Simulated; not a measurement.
# Ag(111) / 3 layers Au(111) / Ag(111): resistance against film thickness, part 2 of 2

Aim: what a thin film of another metal adds to the resistance, first Ag(111) / 3 layers Au(111) / Ag(111).

unnamed code; plane-wave DFT, LDA, PAW files; ballistic transport by layer matching (Landauer), zero bias.

So far. Step 2 (With 3 layers): The lead's potential steps by 2.4 meV from period to period, small in itself. The program estimates the junction's conductance to 4 % from the k-mesh, 0.1 % from the leads' distance from neutral and 0.1 % from their steps.

### 3. With 5 layers, film layers 5

The stack now holds 5 film layers; the k-mesh follows the cell, and the energies span -0.27 to 0.27 eV.

System of this step: Ag(111) / 5 layers Au(111) / Ag(111). The cell holds 13 atoms: 8 Ag and 5 Au. Cell: a = 2.889 Å, b = 2.889 Å, c = 30.646 Å, α = 92.7°, β = 87.3°, γ = 120.0°. It derives from Ag and Au. Regions: lead, 8 atoms (8 Ag); films, 5 atoms (5 Au). The structure is stacked along c, and the current runs across the ab planes.

input.yaml

```yaml
crystal:
  lattice:
    - [2.8893797293, 0.0, 0.0]
    - [-1.4446898646, 2.5022762467, 0.0]
    - [1.4446898646, -0.8340920822, 30.6004775538]
  atoms:
    - { symbol: Ag, position: [0.987150698, 0.012849302, 0.0385479061] }
    - { symbol: Ag, position: [0.2947854272, 0.7052145728, 0.1156437183] }
    - { symbol: Ag, position: [0.6024201565, 0.3975798435, 0.1927395304] }
    - { symbol: Ag, position: [0.9100548858, 0.0899451142, 0.2698353426] }
    - { symbol: Au, position: [0.217764467, 0.782235533, 0.346706599] }
    - { symbol: Au, position: [0.5255489002, 0.4744510998, 0.4233532995] }
    - { symbol: Au, position: [0.8333333333, 0.1666666667, 0.5] }
    - { symbol: Au, position: [0.1411177665, 0.8588822335, 0.5766467005] }
    - { symbol: Au, position: [0.4489021997, 0.5510978003, 0.653293401] }
    - { symbol: Ag, position: [0.7566117809, 0.2433882191, 0.7301646574] }
    - { symbol: Ag, position: [0.0642465101, 0.9357534899, 0.8072604696] }
    - { symbol: Ag, position: [0.3718812394, 0.6281187606, 0.8843562817] }
    - { symbol: Ag, position: [0.6795159687, 0.3204840313, 0.9614520939] }
kpoints:
  mp_grid: { grid: [15, 15, 1] }
hamiltonian:
  xc: lda
scf:
  occupations: { method: fermi_dirac, width: 0.1 }
output:
  transmission:
    leads: [[0, 1]]
    kmesh: [28, 28]
    e_range: [-0.27, 0.27]
    de: 0.036
  write_potential: true
  write_density: true
  volumetric_format: npy
```

On the command line:

```console
dft run input.yaml --threads 4 --pin off --max-ram 8192MiB --backend cpu --events-out ev --progress --plain --runs-dir out
```

Numbers of over 12 decimals in the logs are rounded to 6 here.

What it wrote:

```text
[...]
Crystal: 13 atoms, lattice volume = 221.242 Å³
Basis set: ecut = 420 eV, 4315 PW (Γ)
Bands: 149, of which v1, the nominal top of the filled ones, is band 124 counted from 1 (123 counted from 0)
Symmetry: 4 space group operations
k-points: 64 of 225
[...]
--- Transmission ---
  basis      : 61 plane waves across, 40 finite elements along
  points     : 211, standing for a mesh of 28 x 28
[...]
filled         : 36.7 meV over the level at which it is neutral
    channels       : 7.844388e-1 a spin
[...]
slowest decay  : 0.0466 /Å at (-0.0714, 0.0714)
  junction   : crystal 0 to crystal 0, 0.70 to 28.94 Å
    transmission   : 7.446841e-1 a spin
[...]
resistance     : 6.7035e-5 Ω µm² beyond half of each lead's own
[key lines of the parts left out:]
SCF converged after 10 iterations
Free energy (F): -123989.908320 eV
Fermi energy:    18.316818 eV
```

It took 1.7 min on 4 threads of Arm Neoverse V2, shared host; peak memory 1.8 GiB; 6.7 min of CPU time.

This step gave:

- free energy: -123989.9083 eV
- energy at zero smearing: -123989.8477 eV
- Fermi energy: 18.32 eV
- step of the lead's potential: 2.8 meV
- estimated errors of the lead's conductance: 0, 3.6, 0 % (band edges, k-mesh, distance from neutral)
- lead conductance per cell: 0.7870 G₀
- conductance of the junction: 7.98e14 S/m²
- junction conductance per cell: 0.7449 G₀
- estimated errors of the junction's conductance: 0, 0, 4, 0.1, 0 % (energy step, band edges, k-mesh, leads' steps, distance from neutral)
- area resistance that the stack adds (contact term taken off, spin by spin): 0.06703 fΩ m²

Per spin. Transmission, zone mean against energy, zero at the Fermi level:

```
energy (eV)  transmission, zone mean
     -0.270                    0.750
     -0.234                    0.751
     -0.198                    0.751
     -0.162                    0.749
     -0.126                    0.749
     -0.090                    0.748
     -0.054                    0.743
     -0.018                    0.744
      0.018                    0.745
      0.054                    0.746
      0.090                    0.750
      0.126                    0.755
      0.162                    0.775
      0.198                    0.807
      0.234                    0.803
      0.270                    0.804
```

The conductance of the junction is 8.0e14 S/m², 0.37 % over the 8.0e14 S/m² of the last finished run, within the error estimates, leads' steps apart, of 4 and 4 %.

### 4. With 6 layers, film layers 6

The stack now holds 6 film layers; the k-mesh follows the cell, and the energies span -0.27 to 0.27 eV.

System of this step: Ag(111) / 6 layers Au(111) / Ag(111). The cell holds 14 atoms: 8 Ag and 6 Au. Its edges and angles: a = 2.889 Å, b = 2.889 Å, c = 32.988 Å, α = 87.5°, β = 92.5°, γ = 120.0°. It derives from Ag and Au. Regions: lead, 8 atoms (8 Ag); films, 6 atoms (6 Au). The structure is stacked along c, and the current runs across the ab planes.

input.yaml

```yaml
crystal:
  lattice:
    - [2.8893797293, 0.0, 0.0]
    - [-1.4446898646, 2.5022762467, 0.0]
    - [-1.4446898646, 0.8340920822, 32.9459031927]
  atoms:
    - { symbol: Ag, position: [0.0119345576, 0.9880654424, 0.0358036727] }
    - { symbol: Ag, position: [0.369137006, 0.630862994, 0.1074110181] }
    - { symbol: Ag, position: [0.7263394545, 0.2736605455, 0.1790183635] }
    - { symbol: Ag, position: [0.083541903, 0.916458097, 0.250625709] }
    - { symbol: Au, position: [0.4406748282, 0.5593251718, 0.3220244847] }
    - { symbol: Au, position: [0.7977382303, 0.2022617697, 0.3932146908] }
    - { symbol: Au, position: [0.1548016323, 0.8451983677, 0.4644048969] }
    - { symbol: Au, position: [0.5118650344, 0.4881349656, 0.5355951031] }
    - { symbol: Au, position: [0.8689284364, 0.1310715636, 0.6067853092] }
    - { symbol: Au, position: [0.2259918384, 0.7740081616, 0.6779755153] }
    - { symbol: Ag, position: [0.5831247637, 0.4168752363, 0.749374291] }
    - { symbol: Ag, position: [0.9403272122, 0.0596727878, 0.8209816365] }
    - { symbol: Ag, position: [0.2975296606, 0.7024703394, 0.8925889819] }
    - { symbol: Ag, position: [0.6547321091, 0.3452678909, 0.9641963273] }
kpoints:
  mp_grid: { grid: [15, 15, 1] }
hamiltonian:
  xc: lda
scf:
  occupations: { method: fermi_dirac, width: 0.1 }
output:
  transmission:
    leads: [[0, 1]]
    kmesh: [28, 28]
    e_range: [-0.27, 0.27]
    de: 0.036
  write_potential: true
  write_density: true
  volumetric_format: npy
```

What it wrote:

```text
[...]
Crystal: 14 atoms, lattice volume = 238.200 Å³
Basis set: ecut = 420 eV, 4653 PW (Γ)
Bands: 160, of which v1, the nominal top of the filled ones, is band 133 counted from 1 (132 counted from 0)
Symmetry: 4 space group operations
k-points: 64 of 225
[...]
--- Transmission ---
  basis      : 61 plane waves across, 43 finite elements along
  points     : 211, standing for a mesh of 28 x 28
[...]
filled         : 15.5 meV over the level at which it is neutral
    channels       : 7.844388e-1 a spin
[...]
slowest decay  : 0.0399 /Å at (0.0714, 0.0000)
  junction   : crystal 0 to crystal 0, 0.70 to 31.28 Å
    transmission   : 7.436968e-1 a spin
[...]
resistance     : 6.9148e-5 Ω µm² beyond half of each lead's own
[key lines of the parts left out:]
SCF converged after 11 iterations
Free energy (F): -136854.869248 eV
Fermi energy:    18.446822 eV
```

It took 1.9 min on 4 threads; peak memory 2 GiB.

This step gave:

| Item | Value |
| --- | --- |
| free energy | -136854.8692 eV |
| energy at zero smearing | -136854.8083 eV |
| Fermi energy | 18.45 eV |
| step of the lead's potential | 1.2 meV |
| estimated errors of the lead's conductance | 0, 3.7, 0.1 % (band edges, k-mesh, distance from neutral) |
| lead conductance per cell | 0.7867 G₀ |
| conductance of the junction | 7.97e14 S/m² |
| junction conductance per cell | 0.7433 G₀ |
| estimated errors of the junction's conductance | 0.1, 0, 3.7, 0.1, 0 % (energy step, band edges, k-mesh, leads' steps, distance from neutral) |
| area resistance that the stack adds (contact term taken off, spin by spin) | 0.06915 fΩ m² |

Per spin. Transmission, zone mean against energy, zero at the Fermi level:

```
energy (eV)  transmission, zone mean
     -0.270                    0.753
     -0.234                    0.755
     -0.198                    0.754
     -0.162                    0.750
     -0.126                    0.747
     -0.090                    0.746
     -0.054                    0.744
     -0.018                    0.743
      0.018                    0.744
      0.054                    0.741
      0.090                    0.742
      0.126                    0.752
      0.162                    0.759
      0.198                    0.792
      0.234                    0.816
      0.270                    0.801
```

The conductance of the junction is 8.0e14 S/m², 0.21 % under the 8.0e14 S/m² of the last finished run, within the error estimates, leads' steps apart, of 4 and 3.7 %.

### 5. With 8 layers, film layers 8

The stack now holds 8 film layers; the k-mesh follows the cell, and the energies span -0.27 to 0.27 eV.

System of this step: Ag(111) / 8 layers Au(111) / Ag(111). The cell holds 16 atoms: 8 Ag and 8 Au. Cell: a = 2.889 Å, b = 2.889 Å, c = 37.674 Å, α = 92.2°, β = 87.8°, γ = 120.0°. It derives from Ag and Au. Regions: lead, 8 atoms (8 Ag); films, 8 atoms (8 Au). The structure is stacked along c, and the current runs across the ab planes.

input.yaml

```yaml
crystal:
  lattice:
    - [2.8893797293, 0.0, 0.0]
    - [-1.4446898646, 2.5022762467, 0.0]
    - [1.4446898646, -0.8340920822, 37.6367544703]
  atoms:
    - { symbol: Ag, position: [0.9895529042, 0.0104470958, 0.0313412873] }
    - { symbol: Ag, position: [0.301992046, 0.698007954, 0.0940238619] }
    - { symbol: Ag, position: [0.6144311878, 0.3855688122, 0.1567064365] }
    - { symbol: Ag, position: [0.9268703296, 0.0731296704, 0.2193890111] }
    - { symbol: Au, position: [0.2393703296, 0.7606296704, 0.2818890111] }
    - { symbol: Au, position: [0.5519311878, 0.4480688122, 0.3442064365] }
    - { symbol: Au, position: [0.864492046, 0.135507954, 0.4065238619] }
    - { symbol: Au, position: [0.1770529042, 0.8229470958, 0.4688412873] }
    - { symbol: Au, position: [0.4896137624, 0.5103862376, 0.5311587127] }
    - { symbol: Au, position: [0.8021746206, 0.1978253794, 0.5934761381] }
    - { symbol: Au, position: [0.1147354788, 0.8852645212, 0.6557935635] }
    - { symbol: Au, position: [0.427296337, 0.572703663, 0.7181109889] }
    - { symbol: Ag, position: [0.739796337, 0.260203663, 0.7806109889] }
    - { symbol: Ag, position: [0.0522354788, 0.9477645212, 0.8432935635] }
    - { symbol: Ag, position: [0.3646746206, 0.6353253794, 0.9059761381] }
    - { symbol: Ag, position: [0.6771137624, 0.3228862376, 0.9686587127] }
kpoints:
  mp_grid: { grid: [15, 15, 1] }
hamiltonian:
  xc: lda
scf:
  occupations: { method: fermi_dirac, width: 0.1 }
output:
  transmission:
    leads: [[0, 1]]
    kmesh: [28, 28]
    e_range: [-0.27, 0.27]
    de: 0.036
  write_potential: true
  write_density: true
  volumetric_format: npy
```

What it wrote:

```text
[...]
Crystal: 16 atoms, lattice volume = 272.115 Å³
Basis set: ecut = 420 eV, 5315 PW (Γ)
Bands: 183, of which v1, the nominal top of the filled ones, is band 152 counted from 1 (151 counted from 0)
Symmetry: 4 space group operations
k-points: 64 of 225
[...]
--- Transmission ---
  basis      : 61 plane waves across, 50 finite elements along
  points     : 211, standing for a mesh of 28 x 28
[...]
filled         : 27.8 meV over the level at which it is neutral
    channels       : 7.844388e-1 a spin
[...]
slowest decay  : 0.0438 /Å at (0.0714, 0.0000)
  junction   : crystal 0 to crystal 0, 0.70 to 35.98 Å
    transmission   : 7.459243e-1 a spin
[...]
resistance     : 6.7013e-5 Ω µm² beyond half of each lead's own
[key lines of the parts left out:]
SCF converged after 11 iterations
Free energy (F): -162584.775067 eV
Fermi energy:    18.705000 eV
```

The job ended after 2.4 min (4 threads; peak memory 2.5 GiB).

Numbers from this step:

```yaml
free_energy: -162584.7751 eV
energy_at_zero_smearing: -162584.7023 eV
fermi_energy: 18.71 eV
step_of_the_lead_s_potential: 1.7 meV
estimated_errors_of_the_lead_s_conductance: 0, 3.7, 0 % (band edges, k-mesh, distance from neutral)
conductance_of_the_junction: 7.98e14 S/m²
junction_conductance_per_cell: 0.7447 G₀
estimated_errors_of_the_junction_s_conductance: 0, 0, 3.9, 0.1, 0.2 % (energy step, band edges, k-mesh, leads' steps, distance from neutral)
area_resistance_that_the_stack_adds_contact_term_taken_off_spin_by_spin: 0.06701 fΩ m²
```

Per spin. The transmission, zone mean by energy, zero at the Fermi level:

```csv
energy (eV),"transmission, zone mean"
-0.270,0.741
-0.234,0.740
-0.198,0.739
-0.162,0.739
-0.126,0.742
-0.090,0.743
-0.054,0.742
-0.018,0.743
0.018,0.746
0.054,0.745
0.090,0.750
0.126,0.757
0.162,0.766
0.198,0.809
0.234,0.808
0.270,0.806
```

The conductance of the junction is 8.0e14 S/m², 0.18 % over the 8.0e14 S/m² of the last finished run, within the error estimates, leads' steps apart, of 3.7 and 3.9 %.

### 6. With 10 layers, film layers 10

The stack now holds 10 film layers; the k-mesh follows the cell, and the energies span -0.27 to 0.27 eV.

System of this step: Ag(111) / 10 layers Au(111) / Ag(111). The cell holds 18 atoms: 8 Ag and 10 Au. Its edges and angles: a = 2.889 Å, b = 2.889 Å, c = 42.328 Å, α = 90.0°, β = 90.0°, γ = 120.0°. It derives from Ag and Au. Regions: lead, 8 atoms (8 Ag); films, 10 atoms (10 Au). The structure is stacked along c, and the current runs across the ab planes.

input.yaml

```yaml
crystal:
  lattice:
    - [2.8893797293, 0.0, 0.0]
    - [-1.4446898646, 2.5022762467, 0.0]
    - [0.0, 0.0, 42.327605748]
  atoms:
    - { symbol: Ag, position: [0.0, 0.0, 0.0278679673] }
    - { symbol: Ag, position: [0.3333333333, 0.6666666667, 0.083603902] }
    - { symbol: Ag, position: [0.6666666667, 0.3333333333, 0.1393398367] }
    - { symbol: Ag, position: [0.0, 0.0, 0.1950757714] }
    - { symbol: Au, position: [0.3333333333, 0.6666666667, 0.2506493649] }
    - { symbol: Au, position: [0.6666666667, 0.3333333333, 0.3060606172] }
    - { symbol: Au, position: [0.0, 0.0, 0.3614718694] }
    - { symbol: Au, position: [0.3333333333, 0.6666666667, 0.4168831216] }
    - { symbol: Au, position: [0.6666666667, 0.3333333333, 0.4722943739] }
    - { symbol: Au, position: [0.0, 0.0, 0.5277056261] }
    - { symbol: Au, position: [0.3333333333, 0.6666666667, 0.5831168784] }
    - { symbol: Au, position: [0.6666666667, 0.3333333333, 0.6385281306] }
    - { symbol: Au, position: [0.0, 0.0, 0.6939393828] }
    - { symbol: Au, position: [0.3333333333, 0.6666666667, 0.7493506351] }
    - { symbol: Ag, position: [0.6666666667, 0.3333333333, 0.8049242286] }
    - { symbol: Ag, position: [0.0, 0.0, 0.8606601633] }
    - { symbol: Ag, position: [0.3333333333, 0.6666666667, 0.916396098] }
    - { symbol: Ag, position: [0.6666666667, 0.3333333333, 0.9721320327] }
kpoints:
  mp_grid: { grid: [15, 15, 1] }
hamiltonian:
  xc: lda
scf:
  occupations: { method: fermi_dirac, width: 0.1 }
output:
  transmission:
    leads: [[0, 1]]
    kmesh: [28, 28]
    e_range: [-0.27, 0.27]
    de: 0.036
  write_potential: true
  write_density: true
  volumetric_format: npy
```

What it wrote:

```text
[...]
Crystal: 18 atoms, lattice volume = 306.030 Å³
Basis set: ecut = 420 eV, 5961 PW (Γ)
Bands: 206, of which v1, the nominal top of the filled ones, is band 171 counted from 1 (170 counted from 0)
Symmetry: 12 space group operations
[...]
k-points: 27 of 225
[...]
--- Transmission ---
  basis      : 61 plane waves across, 56 finite elements along
  points     : 80, standing for a mesh of 28 x 28
[...]
filled         : 21.6 meV over the level at which it is neutral
    channels       : 7.844388e-1 a spin
[...]
slowest decay  : 0.0419 /Å at (0.0714, 0.0000)
  junction   : crystal 0 to crystal 0, 0.70 to 40.67 Å
    transmission   : 7.407311e-1 a spin
[...]
resistance     : 6.7739e-5 Ω µm² beyond half of each lead's own
[key lines of the parts left out:]
SCF converged after 11 iterations
Free energy (F): -188314.680023 eV
Fermi energy:    18.890481 eV
```

Wall time 69 s (4 threads); peak memory 2 GiB.

Numbers from this step:

```yaml
free_energy: -188314.6800 eV
energy_at_zero_smearing: -188314.5981 eV
fermi_energy: 18.89 eV
step_of_the_lead_s_potential: 2.6 meV
estimated_errors_of_the_lead_s_conductance: 0, 3.7, 0.1 % (band edges, k-mesh, distance from neutral)
conductance_of_the_junction: 7.97e14 S/m²
junction_conductance_per_cell: 0.7441 G₀
estimated_errors_of_the_junction_s_conductance: 0.1, 0, 3.8, 0.2, 0.2 % (energy step, band edges, k-mesh, leads' steps, distance from neutral)
area_resistance_that_the_stack_adds_contact_term_taken_off_spin_by_spin: 0.06774 fΩ m²
```

Per spin. Table of transmission, zone mean by energy, zero at the Fermi level:

```csv
energy (eV),"transmission, zone mean"
-0.270,0.733
-0.234,0.737
-0.198,0.742
-0.162,0.744
-0.126,0.752
-0.090,0.752
-0.054,0.749
-0.018,0.746
0.018,0.741
0.054,0.741
0.090,0.742
0.126,0.756
0.162,0.762
0.198,0.798
0.234,0.816
0.270,0.805
```

The conductance of the junction is 8.0e14 S/m², 0.069 % under the 8.0e14 S/m² of the last finished run, within the error estimates, leads' steps apart, of 3.9 and 3.8 %.

### 7. Cost and result by level

Times are for 4 threads of Arm Neoverse V2, shared host. The series side by side:

```csv
no.,film layers,"area resistance that the stack adds (contact term taken off, spin by spin) (fΩ m²)",conductance of the junction (S/m²),time,memory (GiB)
1,3,0.07138,7.95e14,3.2 min,1.3
2,5,0.06703,7.98e14,1.7 min,1.8
3,6,0.06915,7.97e14,1.9 min,2.0
4,8,0.06701,7.98e14,2.4 min,2.5
5,10,0.06774,7.97e14,69 s,2.0
```

### 8. Summary of results

```json
{
 "area resistance, 3 layers": "0.0714 fΩ m²",
 "area resistance, 5 layers": "0.0670 fΩ m²",
 "area resistance, 6 layers": "0.0691 fΩ m²",
 "area resistance, 8 layers": "0.0670 fΩ m²",
 "area resistance, 10 layers": "0.0677 fΩ m²"
}
```

**Reading.** The stack adds 0.071 fΩ m² with 3 layers and 0.068 fΩ m² with 10. From 5 layers on no step exceeds the two runs' error estimates together, as expected where only the two interfaces scatter; half the mean, 0.034 fΩ m², is a rough coherent figure for one interface. Atoms sit on ideal sites and aren't relaxed. Spin-orbit coupling is left out, which matters for Au. 1 further run is left out: refused by the program, or repeats without effect or without named leads.

[Logs are printed without paths, hosts, clocks, repeated set-up lines and the standing remarks that a program may print on its own settings, such as how far it seeks lower states.]

[Hosts, paths, dates, database ids (printed as entryN), source tags and the programs' standing remarks are cut or masked in the printed files.]
